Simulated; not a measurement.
# The 1T-NiTe2 bilayer (AA) under a gate, part 2 of 4

Wanted: Fermi level and gate voltage of the 1T-NiTe2 bilayer (AA) as it is charged.

Plane-wave DFT, PBE-D3(BJ), built-in PAW (the session's first sound run).

So far. Step 2 (Relaxing the slab): The lattice constant a goes from 3.780 to 3.795 Å.

**3. Gated layer, added electrons 0, start network**

The slab is cut off from its images along the normal. A charged sheet stands for each gate, the layer takes the opposite charge, and a barrier ahead of the sheet keeps electrons from leaking to it. The uncharged case sets the zero; a dense mesh is needed because few carriers fill a small part of the zone.

The cell differs from the one that the last finished run ended in (c 47.608 → 46.210 Å).

input.yaml

```yaml
crystal:
  lattice:
    - [3.7949016228, 0.0, 0.0]
    - [-1.8974508114, 3.2864812102, 0.0]
    - [0.0, 0.0, 46.2098038971]
  atoms:
    - { symbol: Te, position: [0.6666666667, 0.3333333333, 0.4144142235] }
    - { symbol: Ni, position: [0.0, 0.0, 0.4439017766] }
    - { symbol: Te, position: [0.3333333333, 0.6666666667, 0.4722791804] }
    - { symbol: Te, position: [0.6666666667, 0.3333333333, 0.5277208196] }
    - { symbol: Ni, position: [0.0, 0.0, 0.5560982234] }
    - { symbol: Te, position: [0.3333333333, 0.6666666667, 0.5855857765] }
  periodic: [true, true, false]
  symmetry: { detect: true }
kpoints:
  mp_grid: { grid: [42, 42, 1] }
  band_path:
    path: [[0, 0, 0], [0.5, 0, 0], [0.33333333, 0.33333333, 0], [0, 0, 0]]
    npoints: 16
hamiltonian:
  xc: pbe
  dispersion: d3bj
scf:
  occupations: { method: fermi_dirac, width: 0.02585 }
  convergence: { dr2_threshold: 1.0e-10 }
output:
  forces: true
  eigenvalues: true
  dos: { projected: true, e_range: [-3, 3], de: 0.01 }
  write_potential: true
  write_density: true
  volumetric_format: npy
  elf: true
external_charges:
  - { charge: 0, barrier: 10, axis: 3, height: 30.56, sigma: 0.25 }
```

The run is started by

```console
$ dft run input.yaml --threads 4 --pin off --max-ram 16384MiB --backend cpu --events-out ev --progress --plain --runs-dir out
```

Numbers of over 12 decimals in the logs are rounded to 6 here.

What it wrote:

```text
[...]
Crystal: 6 atoms, lattice volume = 576.323 Å³
Basis set: ecut = 420 eV, 11243 PW (Γ), exchange–correlation on 54×54×640 points (8 copies of the dense FFT grid, shifted against one another)
Bands: 60, of which v1, the nominal top of the filled ones, is band 50 counted from 1 (49 counted from 0)
Symmetry: 6 space group operations
k-points: 169 of 1764 (time reversal used)
[...]
SCF iter   1: F=—  HF=-39602.753522 eV  |F-HF|=—  |Δ(HF+E_count)|=         —  Δρ=3.28e-3  dr2=5.63e-2  ethr=1.77e-3  ⟨swp⟩=19.3  Hψ=72900  notcnv=0  defer=160
[...]
SCF iter  12: F=-39602.739666 eV  HF=-39602.739666 eV  |F-HF|=7.28e-11  |Δ(HF+E_count)|=   1.36e-9  Δρ=2.19e-8  dr2=3.79e-12  ethr=1.00e-12  ⟨swp⟩=9.7  Hψ=60543  notcnv=0
SCF 1 converged in 12 iterations: F = -39602.739666 eV  dr2 = 3.79e-12
[...]
NSCF: frozen V_eff on 49 k-points
[...]
SCF converged after 12 iterations
[...]
Free energy (F): -39602.739666 eV
[...]
Internal energy: -39602.729943 eV  (E = F + TS)
E sigma→0 (E₀):  -39602.734805 eV
Entropy (-TS):   -0.009724 eV (-1.621 meV/atom)
Fermi energy:    -4.493815 eV
[...]
--- Forces (eV/Å), atoms and charges each counted from 1 ---
  atom   1  Te    -0.00000000    -0.00000000    -0.02524522
  atom   2  Ni    -0.00000000    -0.00000000     0.00747257
  atom   3  Te     0.00000000     0.00000000     0.02776035
  atom   4  Te    -0.00000000     0.00000000    -0.02808978
  atom   5  Ni     0.00000000     0.00000000    -0.00884866
  atom   6  Te     0.00000000     0.00000000     0.00885857
  external charge   1     0.00000000     0.00000000     0.01809216
  max |Σ_I F_I| component, the external charges' with the atoms': 1.56e-8 eV/Å
--- Band table (eV; the first three rows and the last of 169) ---
  k-point 0: bands = [... 46 lower, -4.4915, -4.1012, -4.1012, -3.3127, -3.1602, -3.1602, -2.8037, -2.8037, ... 6 higher]
  k-point 1: bands = [... 46 lower, -4.5100, -4.1496, -4.1145, -3.2908, -3.2022, -3.1638, -2.8391, -2.8004, ... 6 higher]
  k-point 2: bands = [... 46 lower, -4.5632, -4.2906, -4.1545, -3.3555, -3.2086, -3.1745, -2.9345, -2.7909, ... 6 higher]
  k-point 168: bands = [... 46 lower, -6.2858, -6.2857, -6.0616, -6.0609, -4.6112, -4.6103, -3.2149, -3.2145, ... 6 higher]
```

It took 6.2 min on 4 threads of Arm Neoverse V1, shared host; peak memory 3.7 GiB.

The column dr2 measures how far the density is from self-consistency, as an energy; F and HF (Harris–Foulkes) agree once it is small.

Numbers from this step:

* energy at zero smearing: -39602.7348 eV
* potential beyond the upper barrier and gate, less the barrier, from the Fermi level: 4.453 eV

Running mean over a fixed 2.7 Å (it still follows the layers) of the planar mean; beyond a gate it holds the 10 eV model barrier. Table of electron's electrostatic potential energy less the Fermi level by z:

```tsv
z (Å)	electron's electrostatic potential energy less the Fermi level (eV)
4	4.53
5	4.53
6	4.53
7	4.53
8	4.53
9	4.53
10	4.53
11	4.53
12	4.53
13	4.53
14	4.53
15	4.53
16	4.47
17	3.63
18	1.57
19	-2.10
20	-5.20
21	-5.30
22	-2.77
23	-1.08
24	-2.17
25	-5.13
26	-5.27
27	-3.04
28	1.05
29	3.19
30	7.32
31	11.1
32	14.2
33	14.5
34	14.5
35	14.5
36	14.5
37	14.5
38	14.5
39	14.5
40	14.5
41	14.5
42	14.5
```

The density of states has structure finer than the step of the table below, so its rows give means over 0.2 eV, whole bins alone (the curve runs from -3 to 1.99 eV). Peaks (eV: height): -2.77: 12.4, -2.49: 15.5, -2.08: 46.0, -1.80: 19.1, -1.62: 16.9, 0.83: 8.98, 1.48: 10.1.

Table of density of states by energy, zero at the Fermi level; means over each step:

energy (eV), density of states (states/eV a cell) and a bar from the least value:
```
     -2.8        7.7 #############
     -2.6        7.8 #############
     -2.4        9.2 ################
     -2.2       11.2 ####################
     -2.0       15.8 ##############################
     -1.8       10.7 ###################
     -1.6        8.1 #############
     -1.4        5.2 #######
     -1.2        4.8 ######
     -1.0        5.2 #######
     -0.8        3.2 ###
     -0.6        2.5 ##
     -0.4        1.8 
     -0.2        3.0 ###
      0.0        4.4 ######
      0.2        4.4 ######
      0.4        3.5 ####
      0.6        2.2 #
      0.8        5.3 #######
      1.0        4.4 ######
      1.2        4.5 ######
      1.4        5.9 #########
      1.6        4.3 #####
      1.8        2.8 ##
```

Projected DOS per atom over height of the atomic layer and energy from the Fermi level. Layers: Te Ni Te Te Ni Te from below.

Ten even steps from '0' (0.1 states/eV) to '9' (6.4 states/eV), each cell a mean:
```
000000
101101
101101
101101
101101
101101
000000
100001
110011
000000
000000
000000
000000
111111
010010
130031
150051
090090
070070
140041
131131
020020
```
Columns: height of the atomic layer (Å) from 19.1 to 27.1 (not evenly spaced); rows upwards: energy from the Fermi level (eV) from -2.98 to 1.97.

The electronic bands at the labelled points (eV, zero at the Fermi level):

```tsv
point	band 47	band 48	band 49	band 50	band 51	band 52	band 53	band 54
Γ	0.00	0.39	0.39	1.18	1.33	1.33	1.69	1.69
halfway	-1.18	-1.14	-0.73	-0.19	-0.03	1.04	1.40	1.77
M	-2.08	-2.00	-1.98	-1.10	0.36	0.84	1.16	1.72
halfway	-1.96	-1.79	-1.63	-1.30	0.20	0.41	0.84	1.51
K	-1.79	-1.79	-1.57	-1.57	-0.12	-0.12	1.28	1.28
halfway	-1.37	-1.32	-0.96	-0.42	0.42	0.61	0.82	1.74
Γ	0.00	0.39	0.39	1.18	1.33	1.33	1.69	1.69
```

Valence density in the ca plane at fractional y = 0.000, with atoms of Ni within 0.2 Å of it. It is the smooth field of the valence electrons, not physical close to the nuclei.

Ten steps, logarithmic in the rise over the least value, from '0' (0 e/Å³) to '9' (45 e/Å³), each cell a mean:
```
00000000000000000000013787310000000025874100
00000000000000000000001343100000000012432100
00000000000000000000011111110000000011111100
00000000000000000000111000111000001110001111
00000000000000000001111000111100011110000111
00000000000000000001111000111100001110000111
00000000000000000000111111111000000111111110
00000000000000000000001222100000000011221100
00000000000000000000002565200000000014663100
00000000000000000000013898310000000026995100
```
Columns run along c (16.0 Å, from fractional 0.26 to 0.60 of the cell), rows up along a (3.8 Å). Atoms in or near the plane, at fractional coordinates: Ni at (0.44, 0.00), Ni at (0.56, 0.00).

Electrostatic potential energy in the ca plane at fractional y = 0.000, with atoms of Ni within 0.2 Å of it. With pseudopotentials it is smooth inside the atoms' cores, unlike the true potential.

Ten even steps from '0' (-53 eV) to '9' (0 eV), each cell a mean:
```
99999999999999999999984000489999999961003899
99999999999999999999997424799999999985236899
99999999999999999999988888888999999888888889
99999999999999999998888999888899988888998888
99999999999999999988778999877889987788998777
99999999999999999998778999877899987788998878
99999999999999999998888988888899998888898888
99999999999999999999998667899999999987668999
99999999999999999999996101699999999972004899
99999999999999999999983000389999999950002799
```
Columns run along c (16.0 Å, from fractional 0.26 to 0.60 of the cell; values clipped at the 3rd and 97th percentile), rows up along a (3.8 Å). Atoms in or near the plane, at fractional coordinates: Ni at (0.44, 0.00), Ni at (0.56, 0.00).

ELF in the ca plane at fractional y = 0.000, with atoms of Ni within 0.2 Å of it. It is the smooth field of the valence electrons, not physical close to the nuclei.

Ten even steps from '0' (0.00) to '9' (0.68), each cell a mean:
```
00000000000000000012223575322100012224763222
00000000000000000124442333244310124432332344
00000000000000012467775323577632257763234777
00000000000000136898877535788753478875346788
00000000000000247998777535777864587775346778
00000000000000147998777535777764577775346778
00000000000000124688886434688742367875336788
00000000000000001245653232366421145643323565
00000000000000000012332454233210013323543233
00000000000000000001223796322100012235974221
```
Columns run along c (16.0 Å, from fractional 0.26 to 0.60 of the cell), rows up along a (3.8 Å). Atoms in or near the plane, at fractional coordinates: Ni at (0.44, 0.00), Ni at (0.56, 0.00).

There is no gap.

**4. Gated layer, added electrons 1×10¹³ per cm²**

Edit input.yaml of step 3 so:

```diff
@@ -14,2 +14,3 @@
   symmetry: { detect: true }
+total_charge: -0.012472
 kpoints:
@@ -28,3 +29,2 @@
   eigenvalues: true
-  dos: { projected: true, e_range: [-3, 3], de: 0.01 }
   write_potential: true
@@ -32,4 +32,4 @@
   volumetric_format: npy
-  elf: true
 external_charges:
   - { charge: 0, barrier: 10, axis: 3, height: 30.56, sigma: 0.25 }
+  - { charge: 0.012472, axis: 3, height: 32.06, sigma: 0.5 }
```

What it wrote:

```text
[...]
Crystal: 6 atoms, lattice volume = 576.323 Å³
Basis set: ecut = 420 eV, 11243 PW (Γ), exchange–correlation on 54×54×640 points (8 copies of the dense FFT grid, shifted against one another)
Bands: 61, of which v1, the nominal top of the filled ones, is band 50 counted from 1 (49 counted from 0)
Symmetry: 6 space group operations
k-points: 169 of 1764 (time reversal used)
[...]
SCF iter   1: F=—  HF=-39606.966857 eV  |F-HF|=—  |Δ(HF+E_count)|=         —  Δρ=7.11e-2  dr2=3.23e1  ethr=3.10e-3  ⟨swp⟩=21.4  Hψ=80659  notcnv=0  defer=13
[...]
SCF iter  15: F=-39602.791441 eV  HF=-39602.791441 eV  |F-HF|=0.00e0  |Δ(HF+E_count)|=  7.13e-10  Δρ=7.26e-8  dr2=2.48e-11  ethr=1.00e-12  ⟨swp⟩=26.9  Hψ=88358  notcnv=0
SCF 1 converged in 15 iterations: F = -39602.791441 eV  dr2 = 2.48e-11
[...]
SCF converged after 15 iterations
Free energy (F): -39602.791441 eV
[...]
Internal energy: -39602.781626 eV  (E = F + TS)
E sigma→0 (E₀):  -39602.786533 eV
Entropy (-TS):   -0.009815 eV (-1.636 meV/atom)
Fermi energy:    -4.167900 eV
[...]
--- Forces (eV/Å), atoms and charges each counted from 1 ---
  atom   1  Te    -0.00000000    -0.00000000    -0.02626681
  atom   2  Ni     0.00000000    -0.00000000     0.00708432
  atom   3  Te     0.00000000     0.00000000     0.03083451
  atom   4  Te    -0.00000000     0.00000000    -0.03843479
  atom   5  Ni     0.00000000     0.00000000    -0.00575429
  atom   6  Te     0.00000000     0.00000000     0.01355925
  external charge   1     0.00000000     0.00000000     0.02010504
  external charge   2     0.00000000     0.00000000    -0.00112730
  max |Σ_I F_I| component, the external charges' with the atoms': 7.30e-8 eV/Å
--- Band table (eV; the first three rows and the last of 169) ---
  k-point 0: bands = [... 46 lower, -4.1653, -3.7756, -3.7756, -2.9940, -2.8348, -2.8348, -2.4778, -2.4778, ... 7 higher]
  k-point 1: bands = [... 46 lower, -4.1838, -3.8241, -3.7889, -2.9716, -2.8770, -2.8384, -2.5132, -2.4744, ... 7 higher]
  k-point 2: bands = [... 46 lower, -4.2370, -3.9654, -3.8289, -3.0314, -2.8876, -2.8492, -2.6089, -2.4650, ... 7 higher]
  k-point 168: bands = [... 46 lower, -5.9591, -5.9589, -5.7380, -5.7337, -4.2893, -4.2854, -2.8934, -2.8911, ... 7 higher]
```

Wall time 6.3 min (4 threads); peak memory 3.7 GiB; 25 min of CPU time.

Numbers from this step:

```
energy at zero smearing                                                             : -39602.7865 eV
potential beyond the upper barrier and gate, less the barrier, from the Fermi level : 3.799 eV
```

The electronic bands at the labelled points (eV, zero at the Fermi level):

```tsv
point	band 47	band 48	band 49	band 50	band 51	band 52	band 53	band 54
Γ	0.00	0.39	0.39	1.17	1.33	1.33	1.69	1.69
halfway	-1.19	-1.14	-0.73	-0.20	-0.03	1.04	1.40	1.77
M	-2.08	-2.00	-1.98	-1.10	0.36	0.84	1.16	1.71
halfway	-1.96	-1.79	-1.63	-1.30	0.19	0.41	0.83	1.51
K	-1.79	-1.79	-1.57	-1.57	-0.12	-0.12	1.27	1.28
halfway	-1.37	-1.32	-0.96	-0.42	0.42	0.61	0.82	1.74
Γ	0.00	0.39	0.39	1.17	1.33	1.33	1.69	1.69
```

Against the uncharged case this takes +0.65 V.

**5. Gated layer, added electrons 3×10¹³ per cm²**

Edit input.yaml of step 4 so:

```diff
@@ -14,3 +14,3 @@
   symmetry: { detect: true }
-total_charge: -0.012472
+total_charge: -0.037416
 kpoints:
@@ -34,2 +34,2 @@
   - { charge: 0, barrier: 10, axis: 3, height: 30.56, sigma: 0.25 }
-  - { charge: 0.012472, axis: 3, height: 32.06, sigma: 0.5 }
+  - { charge: 0.037416, axis: 3, height: 32.06, sigma: 0.5 }
```

What it wrote:

```text
[...]
Crystal: 6 atoms, lattice volume = 576.323 Å³
Basis set: ecut = 420 eV, 11243 PW (Γ), exchange–correlation on 54×54×640 points (8 copies of the dense FFT grid, shifted against one another)
Bands: 61, of which v1, the nominal top of the filled ones, is band 50 counted from 1 (49 counted from 0)
Symmetry: 6 space group operations
k-points: 169 of 1764 (time reversal used)
[...]
--- Band table (eV; the first three rows and the last of 169) ---
  k-point 0: bands = [... 46 lower, -3.5199, -3.1314, -3.1314, -2.3646, -2.1909, -2.1909, -1.8327, -1.8327, ... 7 higher]
  k-point 1: bands = [... 46 lower, -3.5383, -3.1800, -3.1447, -2.3413, -2.2335, -2.1945, -1.8682, -1.8294, ... 7 higher]
  k-point 2: bands = [... 46 lower, -3.5915, -3.3220, -3.1846, -2.3905, -2.2530, -2.2054, -1.9644, -1.8200, ... 7 higher]
  k-point 168: bands = [... 46 lower, -5.3126, -5.3120, -5.0974, -5.0861, -3.6524, -3.6426, -2.2583, -2.2503, ... 7 higher]
[key lines of the parts left out:]
SCF converged after 19 iterations
Free energy (F): -39602.872572 eV
Fermi energy:    -3.523047 eV
```

Run time: 8.2 min. Hardware: 4 threads; peak memory 3.7 GiB; 32 min of CPU time.

Against the uncharged case this takes +1.95 V.

**6. Gated layer, added electrons 6×10¹³ per cm²**

Edit input.yaml of step 5 so:

```diff
@@ -14,3 +14,3 @@
   symmetry: { detect: true }
-total_charge: -0.037416
+total_charge: -0.074831
 kpoints:
@@ -34,2 +34,2 @@
   - { charge: 0, barrier: 10, axis: 3, height: 30.56, sigma: 0.25 }
-  - { charge: 0.037416, axis: 3, height: 32.06, sigma: 0.5 }
+  - { charge: 0.074831, axis: 3, height: 32.06, sigma: 0.5 }
```

What it wrote:

```text
[...]
Crystal: 6 atoms, lattice volume = 576.323 Å³
Basis set: ecut = 420 eV, 11243 PW (Γ), exchange–correlation on 54×54×640 points (8 copies of the dense FFT grid, shifted against one another)
Bands: 61, of which v1, the nominal top of the filled ones, is band 50 counted from 1 (49 counted from 0)
Symmetry: 6 space group operations
k-points: 169 of 1764 (time reversal used)
[...]
--- Band table (eV; the first three rows and the last of 169) ---
  k-point 0: bands = [... 46 lower, -2.5719, -2.1851, -2.1851, -1.4436, -1.2450, -1.2450, -0.8847, -0.8847, ... 7 higher]
  k-point 1: bands = [... 46 lower, -2.5903, -2.2340, -2.1984, -1.4187, -1.2880, -1.2487, -0.9204, -0.8814, ... 7 higher]
  k-point 2: bands = [... 46 lower, -2.6433, -2.3768, -2.2383, -1.4505, -1.3223, -1.2596, -1.0173, -0.8722, ... 7 higher]
  k-point 168: bands = [... 46 lower, -4.3629, -4.3613, -4.1556, -4.1344, -2.7167, -2.6982, -1.3254, -1.3090, ... 7 higher]
[key lines of the parts left out:]
SCF converged after 16 iterations
Free energy (F): -39602.939176 eV
Fermi energy:    -2.575924 eV
```

Run time: 7 min. Hardware: 4 threads; peak memory 3.7 GiB.

Against the uncharged case this takes +3.85 V.

**7. Gated layer, added electrons 10×10¹³ per cm²**

Edit input.yaml of step 6 so:

```diff
@@ -14,3 +14,3 @@
   symmetry: { detect: true }
-total_charge: -0.074831
+total_charge: -0.124719
 kpoints:
@@ -34,2 +34,2 @@
   - { charge: 0, barrier: 10, axis: 3, height: 30.56, sigma: 0.25 }
-  - { charge: 0.074831, axis: 3, height: 32.06, sigma: 0.5 }
+  - { charge: 0.124719, axis: 3, height: 32.06, sigma: 0.5 }
```

What it wrote:

```text
[...]
Crystal: 6 atoms, lattice volume = 576.323 Å³
Basis set: ecut = 420 eV, 11243 PW (Γ), exchange–correlation on 54×54×640 points (8 copies of the dense FFT grid, shifted against one another)
Bands: 61, of which v1, the nominal top of the filled ones, is band 50 counted from 1 (49 counted from 0)
Symmetry: 6 space group operations
k-points: 169 of 1764 (time reversal used)
[...]
--- Band table (eV; the first three rows and the last of 169) ---
  k-point 0: bands = [... 46 lower, -1.3546, -0.9699, -0.9699, -0.2707, -0.0300, -0.0300, 0.3333, 0.3333, ... 7 higher]
  k-point 1: bands = [... 46 lower, -1.3730, -1.0191, -0.9831, -0.2435, -0.0735, -0.0337, 0.2974, 0.3365, ... 7 higher]
  k-point 2: bands = [... 46 lower, -1.4259, -1.1631, -1.0229, -0.2484, -0.1305, -0.0447, 0.1995, 0.3456, ... 7 higher]
  k-point 168: bands = [... 46 lower, -3.1428, -3.1397, -2.9446, -2.9116, -1.5147, -1.4852, -0.1275, -0.1000, ... 7 higher]
[key lines of the parts left out:]
SCF converged after 16 iterations
Free energy (F): -39602.928322 eV
Fermi energy:    -1.359996 eV
```

Wall time 6.8 min (4 threads); peak memory 3.7 GiB; 27 min of CPU time.

Running mean over a fixed 2.7 Å (it still follows the layers) of the planar mean; beyond a gate it holds the 10 eV model barrier. The electron's electrostatic potential energy less the Fermi level by z:

```tsv
z (Å)	electron's electrostatic potential energy less the Fermi level (eV)
4	4.56
5	4.56
6	4.56
7	4.56
8	4.56
9	4.56
10	4.56
11	4.56
12	4.56
13	4.56
14	4.56
15	4.55
16	4.49
17	3.65
18	1.59
19	-2.08
20	-5.18
21	-5.28
22	-2.75
23	-1.07
24	-2.16
25	-5.12
26	-5.27
27	-3.10
28	0.671
29	1.96
30	4.67
31	6.78
32	8.66
33	8.30
34	8.17
35	8.16
36	8.16
37	8.16
38	8.16
39	8.16
40	8.16
41	8.16
42	8.16
```

Against the uncharged case this takes +6.29 V.

**8. Gated layer, added electrons -1×10¹³ per cm²**

Edit input.yaml of step 7 so:

```diff
@@ -14,3 +14,3 @@
   symmetry: { detect: true }
-total_charge: -0.124719
+total_charge: 0.012472
 kpoints:
@@ -34,2 +34,2 @@
   - { charge: 0, barrier: 10, axis: 3, height: 30.56, sigma: 0.25 }
-  - { charge: 0.124719, axis: 3, height: 32.06, sigma: 0.5 }
+  - { charge: -0.012472, axis: 3, height: 32.06, sigma: 0.5 }
```

What it wrote:

```text
[...]
Crystal: 6 atoms, lattice volume = 576.323 Å³
Basis set: ecut = 420 eV, 11243 PW (Γ), exchange–correlation on 54×54×640 points (8 copies of the dense FFT grid, shifted against one another)
Bands: 60, of which v1, the nominal top of the filled ones, is band 50 counted from 1 (49 counted from 0)
Symmetry: 6 space group operations
k-points: 169 of 1764 (time reversal used)
[...]
--- Band table (eV; the first three rows and the last of 169) ---
  k-point 0: bands = [... 46 lower, -4.8199, -4.4290, -4.4290, -3.6338, -3.4877, -3.4877, -3.1318, -3.1318, ... 6 higher]
  k-point 1: bands = [... 46 lower, -4.8384, -4.4773, -4.4423, -3.6123, -3.5295, -3.4913, -3.1671, -3.1284, ... 6 higher]
  k-point 2: bands = [... 46 lower, -4.8916, -4.6180, -4.4823, -3.6819, -3.5319, -3.5020, -3.2623, -3.1189, ... 6 higher]
  k-point 168: bands = [... 46 lower, -6.6147, -6.6145, -6.3902, -6.3872, -4.9373, -4.9352, -3.5408, -3.5376, ... 6 higher]
[key lines of the parts left out:]
SCF converged after 15 iterations
Free energy (F): -39602.680345 eV
Fermi energy:    -4.821874 eV
```

Elapsed: 6 min, on 4 threads; peak memory 3.6 GiB; 24 min of CPU time.

Electronic bands along the path, in eV, zero at the Fermi level:

```tsv
point	band 47	band 48	band 49	band 50	band 51	band 52	band 53	band 54
Γ	0.00	0.39	0.39	1.19	1.33	1.33	1.69	1.69
halfway	-1.18	-1.14	-0.73	-0.19	-0.02	1.04	1.40	1.78
M	-2.08	-2.00	-1.98	-1.09	0.37	0.84	1.17	1.72
halfway	-1.96	-1.79	-1.62	-1.30	0.20	0.41	0.84	1.51
K	-1.79	-1.79	-1.57	-1.57	-0.12	-0.11	1.28	1.28
halfway	-1.37	-1.31	-0.95	-0.41	0.43	0.62	0.83	1.74
Γ	0.00	0.39	0.39	1.19	1.33	1.33	1.69	1.69
```

Against the uncharged case this takes -0.66 V.

(Continued in part 3 of 4.)

[Logs are printed without paths, hosts, clocks, repeated set-up lines and the standing remarks that a program may print on its own settings, such as how far it seeks lower states.]

[Hosts, paths, dates, database ids (printed as entryN), source tags and the programs' standing remarks are cut or masked in the printed files.]

[Maps of the electrostatic potential energy from the program leave out the sawtooth potential of an applied field or a dipole correction, so their vacuum need not be flat; planar profiles and work functions include it.]

[The density of states shown here was stored with 400 of the rows of the run's finer table, so its peaks can read low, often by over a quarter, or be missed, and its means over a window can be off by a tenth or more.]
